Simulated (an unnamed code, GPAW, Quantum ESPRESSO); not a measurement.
# CaPb3S4 (Ca on 25 % of the Pb sites, one arrangement): spectral function in the small cell's zone

Wanted: the spectral function A(k,E) of CaPb3S4 (Ca on 25 % of the Pb sites, one arrangement) along the parent's path. Spin–orbit coupling is left out of the bands unless a step names it.

Method: DFT, PBEsol, plane-wave PAW, default files, scalar-relativistic, in the first sound run; inputs show where later runs differ, in the unnamed code, Quantum ESPRESSO 7.5 and GPAW 26.7.0.

The structure was built from a prototype and need not be the compound's stable phase.

## Step 1: The structure

It takes space group Cmmm (No. 65, orthorhombic). The conventional cell has a = 8.302 Å, b = 11.740 Å, c = 4.151 Å, α = 90.00°, β = 90.00°, γ = 90.00°. Nearest to Pb lie 6 S at 2.94 Å. Nearest to Ca lie 6 S at 2.94 Å. Nearest to S lie 2 Ca at 2.94 Å and 4 Pb at 2.94 Å. S has 1 Ca at 2.94 Å and 5 Pb at 2.94 Å nearest. It derives from PbS. How the cell was made: substitutional alloy; site: Pb; solute: Ca; fraction 0.25; sites picked by the rule 'random', which a small cell need not show; lattice typed at the start. Farther neighbours and most contacts between anions are not listed.

## Step 2: Relaxation

Atoms near a foreign or missing neighbour move off the ideal sites, so they are relaxed first.

File input.yaml:

```yaml
crystal:
  lattice:
    - [0.0, -5.870125, -5.870125]
    - [5.870125, 5.870125, 0.0]
    - [5.870125, 0.0, 5.870125]
  atoms:
    - { symbol: Pb, position: [0.5, 0.0, 0.0] }
    - { symbol: Pb, position: [0.5, 0.5, 0.0] }
    - { symbol: Pb, position: [0.5, 0.0, 0.5] }
    - { symbol: Pb, position: [0.5, 0.5, 0.5] }
    - { symbol: Pb, position: [0.0, 0.0, 0.0] }
    - { symbol: Ca, position: [0.0, 0.5, 0.0] }
    - { symbol: Ca, position: [0.0, 0.0, 0.5] }
    - { symbol: Pb, position: [0.0, 0.5, 0.5] }
    - { symbol: S, position: [0.25, 0.25, 0.25] }
    - { symbol: S, position: [0.25, 0.75, 0.25] }
    - { symbol: S, position: [0.25, 0.25, 0.75] }
    - { symbol: S, position: [0.25, 0.75, 0.75] }
    - { symbol: S, position: [0.75, 0.25, 0.25] }
    - { symbol: S, position: [0.75, 0.75, 0.25] }
    - { symbol: S, position: [0.75, 0.25, 0.75] }
    - { symbol: S, position: [0.75, 0.75, 0.75] }
kpoints:
  mp_grid: { grid: [4, 4, 4] }
scf:
  occupations: { method: fermi_dirac, width: 0.02 }
  n_extra_bands: 13
hamiltonian:
  xc: pbesol
  pseudopotentials: { kind: paw }
output:
  forces: true
relax:
  f_tol: 0.04
  max_steps: 40
```

Run with:

```bash
dft run input.yaml --threads 4 --pin off --max-ram 14336MiB --backend cpu --events-out ev --progress --plain --runs-dir out
```

Numbers of over 12 decimals in the logs are rounded to 6 here.

What it wrote:

```text
scf.n_extra_bands = 13 over 76 filled bands (N_el = 152.0): the run solves 89 bands
Engine: dft, aarch64-unknown-linux-gnu
Pseudopotentials: kind: paw
Pseudopotential: Pb, paw, valence charge 14, recommended cutoff 420 eV (normal), Pb.paw
Pseudopotential: Ca, paw, valence charge 10, recommended cutoff 420 eV (normal), Ca.paw
Pseudopotential: S, paw, valence charge 6, recommended cutoff 420 eV (normal), S.paw
Functional definition: PBEsol
  exchange = pbesol_x
  correlation = pbesol_c
Crystal: 16 atoms, lattice volume = 404.550 Å³
Basis set: ecut = 420 eV, 7823 PW (Γ), exchange–correlation on 120×120×120 points (8 copies of the dense FFT grid, shifted against one another)
Bands: 89, of which v1, the nominal top of the filled ones, is band 76 counted from 1 (75 counted from 0)
Symmetry: 16 space group operations
Space group: Cmmm (ITA 65), of the structure as read, at distance tolerance 7.4e-5 Å
k-points: 18 of 64
Non-local potential: Pb, projectors of the file, l = 0: 2, l = 1: 2, l = 2: 2, l = 3: 2
Non-local potential: Ca, projectors of the file, l = 0: 3, l = 1: 2, l = 2: 2
Non-local potential: S, projectors of the file, l = 0: 2, l = 1: 2, l = 2: 2
PAW form: soft (Blöchl's): semilocal exchange-correlation on the pseudo side does not see the compensation charge
PAW frozen core: Pb, regenerated for the run's functional, and the local potential with it (the file was generated under x = pbe(κ = 0.804, μ = 0.219515), c = pbe(β = 0.066725))
PAW frozen core: Ca, regenerated for the run's functional, and the local potential with it (the file was generated under x = pbe(κ = 0.804, μ = 0.219515), c = pbe(β = 0.066725))
PAW frozen core: S, regenerated for the run's functional, and the local potential with it (the file was generated under x = pbe(κ = 0.804, μ = 0.219515), c = pbe(β = 0.066725))
PAW one-centre angular grid: Pb, 590 points (default); XC on 64 Gauss nodes
PAW one-centre angular grid: Ca, 110 points (default); XC on 64 Gauss nodes
PAW one-centre angular grid: S, 110 points (default); XC on 64 Gauss nodes
Initial density: superposition of atomic densities (neutral atoms: chi_scale 0, normalization atom), corrected by the library's trained network
Initial wavefunctions: pseudopotential atomic-orbital guess
Functional: x = pbesol(κ = 0.804, μ = 0.123457), c = pbesol(β = 0.046)
SCF iter   1: F=—  HF=-81211.290505 eV  |F-HF|=—  |Δ(HF+E_count)|=         —  Δρ=4.47e-3  dr2=1.54e-1  ethr=1.77e-3  ⟨swp⟩=9.1  Hψ=7349  notcnv=0  defer=4
preconditioner: auto → Resta (q_TF=auto, 2.318 Å⁻¹)  ε∞=3.6  [insulator: Δε(μ)=0.413 eV  Ē_g=13.956 eV  σ=0.020 eV  W_gap=1.00  n_scr=64 (ndim 8)  ℏωp=22.5 eV  f_vac=0.000  D(μ)=0.00/eV (n_scr^D=0)  ε∞_Penn≈3.6]
SCF iter   2: F=—  HF=-81211.254474 eV  |F-HF|=—  |Δ(HF+E_count)|=   3.60e-2  Δρ=1.39e-3  dr2=1.12e-2  ethr=1.01e-4  ⟨swp⟩=2.8  Hψ=2448  notcnv=0  defer=123
SCF iter   3: F=—  HF=-81211.252393 eV  |F-HF|=—  |Δ(HF+E_count)|=   2.08e-3  Δρ=4.35e-4  dr2=7.43e-4  ethr=7.35e-6  ⟨swp⟩=2.1  Hψ=2155  notcnv=0  defer=123
SCF iter   4: F=—  HF=-81211.252432 eV  |F-HF|=—  |Δ(HF+E_count)|=   3.93e-5  Δρ=1.10e-4  dr2=6.60e-5  ethr=4.89e-7  ⟨swp⟩=2.8  Hψ=2974  notcnv=0  defer=123
iter 5 did not close the SCF: its close was put off for the readings that it lacked (scf_convergence_deferred on its scf_iter line)
SCF iter   5: F=-81211.252453 eV  HF=-81211.252455 eV  |F-HF|=1.94e-6  |Δ(HF+E_count)|=   2.21e-5  Δρ=2.94e-5  dr2=6.64e-6  ethr=4.34e-8  ⟨swp⟩=2.0  Hψ=2042  notcnv=0  defer=123
SCF iter   6: F=-81211.252456 eV  HF=-81211.252455 eV  |F-HF|=2.96e-7  |Δ(HF+E_count)|=   8.33e-7  Δρ=8.00e-6  dr2=2.73e-7  ethr=4.37e-9  ⟨swp⟩=1.4  Hψ=4519  notcnv=0
SCF 1 converged in 6 iterations: F = -81211.252456 eV  dr2 = 2.73e-7
  greatest PAW one-centre occupation: 0.995 electrons in one spin orbital (limit 2), on the Ca atom at site 6 (counted from 0), in its partial waves of l = 0
relax step   1: F+E_penalty+E_count = -81211.25245570 eV  Δ(F+E_penalty+E_count) = +0.000e0 eV  max|allowed force component| = 4.273e-1 eV/Å  Δτ_max = 0.0000 Å  (6 SCF iters, dr2 threshold 4.00e-5 eV, accepted)
Initial density: handed on by an earlier stage of this run
Initial wavefunctions: those handed on with the density
iter 1 solved again at ethr=4.73e-4 eV; its pass at ethr=3.10e-3 eV (dr2=7.19e-1 eV) is discarded
SCF iter   1: F=—  HF=-81211.376084 eV  |F-HF|=—  |Δ(HF+E_count)|=         —  Δρ=5.21e-3  dr2=7.18e-1  ethr=4.73e-4  ⟨swp⟩=1.0  Hψ=6022  notcnv=0  defer=71
preconditioner: auto → Resta (q_TF=auto, 2.318 Å⁻¹)  ε∞=3.6  [insulator: Δε(μ)=0.647 eV  Ē_g=13.829 eV  σ=0.020 eV  W_gap=1.00  n_scr=64 (ndim 8)  ℏωp=22.5 eV  f_vac=0.000  D(μ)=0.00/eV (n_scr^D=0)  ε∞_Penn≈3.6]
SCF iter   2: F=—  HF=-81211.222481 eV  |F-HF|=—  |Δ(HF+E_count)|=   1.54e-1  Δρ=2.13e-3  dr2=6.10e-2  ethr=4.73e-4  ⟨swp⟩=3.1  Hψ=2080  notcnv=0  defer=71
SCF iter   3: F=—  HF=-81211.207477 eV  |F-HF|=—  |Δ(HF+E_count)|=   1.50e-2  Δρ=6.64e-4  dr2=2.27e-3  ethr=4.01e-5  ⟨swp⟩=3.0  Hψ=2354  notcnv=0  defer=141
SCF iter   4: F=—  HF=-81211.207295 eV  |F-HF|=—  |Δ(HF+E_count)|=   1.81e-4  Δρ=1.13e-4  dr2=4.65e-5  ethr=1.49e-6  ⟨swp⟩=2.4  Hψ=2839  notcnv=0  defer=140
SCF iter   5: F=-81211.207305 eV  HF=-81211.207305 eV  |F-HF|=6.37e-7  |Δ(HF+E_count)|=   9.80e-6  Δρ=3.55e-5  dr2=5.78e-6  ethr=7.51e-9  ⟨swp⟩=5.0  Hψ=5521  notcnv=0
SCF 2 converged in 5 iterations: F = -81211.207305 eV  dr2 = 5.78e-6
relax step   2: F+E_penalty+E_count = -81211.20730459 eV  Δ(F+E_penalty+E_count) = +4.515e-2 eV  max|allowed force component| = 4.745e-1 eV/Å  Δτ_max = 0.1924 Å  (5 SCF iters, dr2 threshold 1.14e-5 eV, rejected (line search))
SCF iter   1: F=—  HF=-81211.455767 eV  |F-HF|=—  |Δ(HF+E_count)|=         —  Δρ=2.60e-3  dr2=1.77e-1  ethr=1.26e-3  ⟨swp⟩=4.6  Hψ=3190  notcnv=0  defer=133
preconditioner: auto → Resta (q_TF=auto, 2.318 Å⁻¹)  ε∞=3.6  [insulator: Δε(μ)=0.498 eV  Ē_g=13.929 eV  σ=0.020 eV  W_gap=1.00  n_scr=64 (ndim 8)  ℏωp=22.5 eV  f_vac=0.000  D(μ)=0.00/eV (n_scr^D=0)  ε∞_Penn≈3.6]
SCF iter   2: F=—  HF=-81211.418564 eV  |F-HF|=—  |Δ(HF+E_count)|=   3.72e-2  Δρ=1.12e-3  dr2=1.72e-2  ethr=1.17e-4  ⟨swp⟩=3.1  Hψ=2362  notcnv=0  defer=135
SCF iter   3: F=—  HF=-81211.414262 eV  |F-HF|=—  |Δ(HF+E_count)|=   4.30e-3  Δρ=3.35e-4  dr2=6.02e-4  ethr=1.13e-5  ⟨swp⟩=2.8  Hψ=2049  notcnv=0  defer=135
SCF iter   4: F=—  HF=-81211.414137 eV  |F-HF|=—  |Δ(HF+E_count)|=   1.25e-4  Δρ=5.86e-5  dr2=1.54e-5  ethr=3.96e-7  ⟨swp⟩=2.3  Hψ=2787  notcnv=0  defer=135
SCF iter   5: F=—  HF=-81211.414471 eV  |F-HF|=—  |Δ(HF+E_count)|=   3.34e-4  Δρ=1.79e-5  dr2=1.79e-6  ethr=1.01e-8  ⟨swp⟩=2.0  Hψ=2341  notcnv=0  defer=135
SCF iter   6: F=-81211.414471 eV  HF=-81211.414471 eV  |F-HF|=1.16e-8  |Δ(HF+E_count)|=   8.59e-9  Δρ=3.54e-6  dr2=5.32e-8  ethr=6.58e-11  ⟨swp⟩=3.4  Hψ=6514  notcnv=0
SCF 3 converged in 6 iterations: F = -81211.414471 eV  dr2 = 5.32e-8
relax step   3: F+E_penalty+E_count = -81211.41447073 eV  Δ(F+E_penalty+E_count) = -1.620e-1 eV  max|allowed force component| = 1.230e-2 eV/Å  Δτ_max = 0.0916 Å  (6 SCF iters, accepted)
SCF converged after 6 iterations
Free energy (F): -81211.414471 eV
Harris-Foulkes:  -81211.414471 eV  (|F-HF|=1.16e-8)
Internal energy: -81211.414471 eV  (E = F + TS)
E sigma→0 (E₀):  -81211.414471 eV
Entropy (-TS):   -0.000000 eV (-0.000 meV/atom)
Fermi energy:    8.391399 eV
--- Per-component energies (eV) ---
  E_band       = -612.212861
  E_kinetic    = 3130.955367
  E_local      = -9026.800522  (includes V_loc(G=0)·N_el)
  E_nonlocal   = 2470.286168
  E_hartree    = 3404.991544
  E_xc         = -2359.933069
  E_vxc        = -1841.537145  (∫ρ·V_xc dr)
  E_paw        = -67865.469488  (= ΣΔE_a)
  E_vpaw       = -2155.100934  (= ΣTr[D̂ρ^β])
  E_aug_tail   = 0.000292  (compensation charges beyond the density's cutoff)
  E_ewald      = -10966.550646
  E_core_change = 1.105883  (= ΣΔE_core)
  E_smearing   = -0.000000  (= −TS)
  E_closure    = -0.000000  (closes the sum)
  Σ components = -81211.414471   (vs F -81211.414471, Δ=0.00e0)
--- Forces (eV/Å), atoms counted from 1 ---
  atom   1  Pb     0.00000000     0.00000000     0.00000000
  atom   2  Pb     0.00000000     0.00000000     0.00000000
  atom   3  Pb     0.00000000     0.00000000    -0.00000000
  atom   4  Pb     0.00000000     0.00000000    -0.00000000
  atom   5  Pb     0.00000000     0.00000000     0.00000000
  atom   6  Ca    -0.00000000     0.00000000     0.00000000
  atom   7  Ca    -0.00000000     0.00000000    -0.00000000
  atom   8  Pb     0.00000000    -0.00000000    -0.00000000
  atom   9  S     -0.00000000    -0.01229545    -0.01229545
  atom  10  S      0.01161617    -0.00000000     0.00000000
  atom  11  S      0.01161617    -0.00000000     0.00000000
  atom  12  S     -0.00000000    -0.01229545    -0.01229545
  atom  13  S     -0.00000000     0.01229545     0.01229545
  atom  14  S     -0.01161617     0.00000000    -0.00000000
  atom  15  S     -0.01161617     0.00000000    -0.00000000
  atom  16  S     -0.00000000     0.01229545     0.01229545
  max |Σ_I F_I| component: 1.56e-17 eV/Å
--- Relaxed structure (3 steps of the walk, 2 accepted, 0 SCFs on fresh bases) ---
  F+E_penalty+E_count = -81211.41447073 eV   max|allowed force component| = 1.230e-2 eV/Å
  atoms:
    - { symbol: Pb, position: [0.500000, 0.0, 0.0] }
    - { symbol: Pb, position: [0.500000, 0.500000, 0.0] }
    - { symbol: Pb, position: [0.500000, -1.477586487491158e-19, 0.500000] }
    - { symbol: Pb, position: [0.500000, 0.500000, 0.500000] }
    - { symbol: Pb, position: [-2.2163797312367375e-19, -2.2163797312367375e-19, 0] }
    - { symbol: Ca, position: [-1.4775864874911585e-19, 0.500000, 1.4775864874911585e-19] }
    - { symbol: Ca, position: [0.0, 0.0, 0.500000] }
    - { symbol: Pb, position: [0.0, 0.500000, 0.500000] }
    - { symbol: S, position: [0.238967, 0.250000, 0.250000] }
    - { symbol: S, position: [0.244071, 0.744071, 0.244071] }
    - { symbol: S, position: [0.244071, 0.244071, 0.744071] }
    - { symbol: S, position: [0.238967, 0.750000, 0.750000] }
    - { symbol: S, position: [0.761033, 0.250000, 0.25] }
    - { symbol: S, position: [0.755929, 0.755929, 0.255929] }
    - { symbol: S, position: [0.755929, 0.255929, 0.755929] }
    - { symbol: S, position: [0.761033, 0.750000, 0.750000] }
```

It took 21 s on 4 threads of Arm Neoverse V2, shared host; peak memory 1.4 GiB; 84 s of CPU time.

The steps of the relaxation:

```tsv
step	energy less that of the first step (eV)	largest force component (eV/Å)
1	0.0000	0.4273
2	0.0452	0.4745
3	-0.1620	0.0123
```

Relaxation step 2 was tried and not accepted.

Forces are held to the 16 operations that the run works with; a distortion that breaks them can't arise in this run.

The atoms that moved most (Å):

```tsv
atom	dx	dy	dz	length
S16	0.000	-0.065	-0.065	0.092
S9	0.000	0.065	0.065	0.092
S13	0.000	-0.065	-0.065	0.092
S12	0.000	0.065	0.065	0.092
S15	0.070	0.000	0.000	0.070
S14	0.070	0.000	0.000	0.070
S10	-0.070	0.000	0.000	0.070
S11	-0.070	0.000	0.000	0.070
```

This step gave:

| Property | Result |
| --- | --- |
| free energy | -81211.4145 eV |
| Fermi energy | 8.391 eV |
| gap by band count | 0.5162 eV |
| symmetry operations | 16 |

The relaxation ends 10 meV an atom lower, with a largest force component of 0.012 eV/Å.

[end of part 1 of 8]

[Logs are printed without paths, hosts, clocks, repeated set-up lines and the standing remarks that a program may print on its own settings, such as how far it seeks lower states.]

[Hosts, paths, dates, database ids (printed as entryN), source tags and the programs' standing remarks are cut or masked in the printed files.]

[Maps of the electrostatic potential energy from the unnamed code leave out the sawtooth potential of an applied field or a dipole correction, so their vacuum need not be flat; work functions include it.]
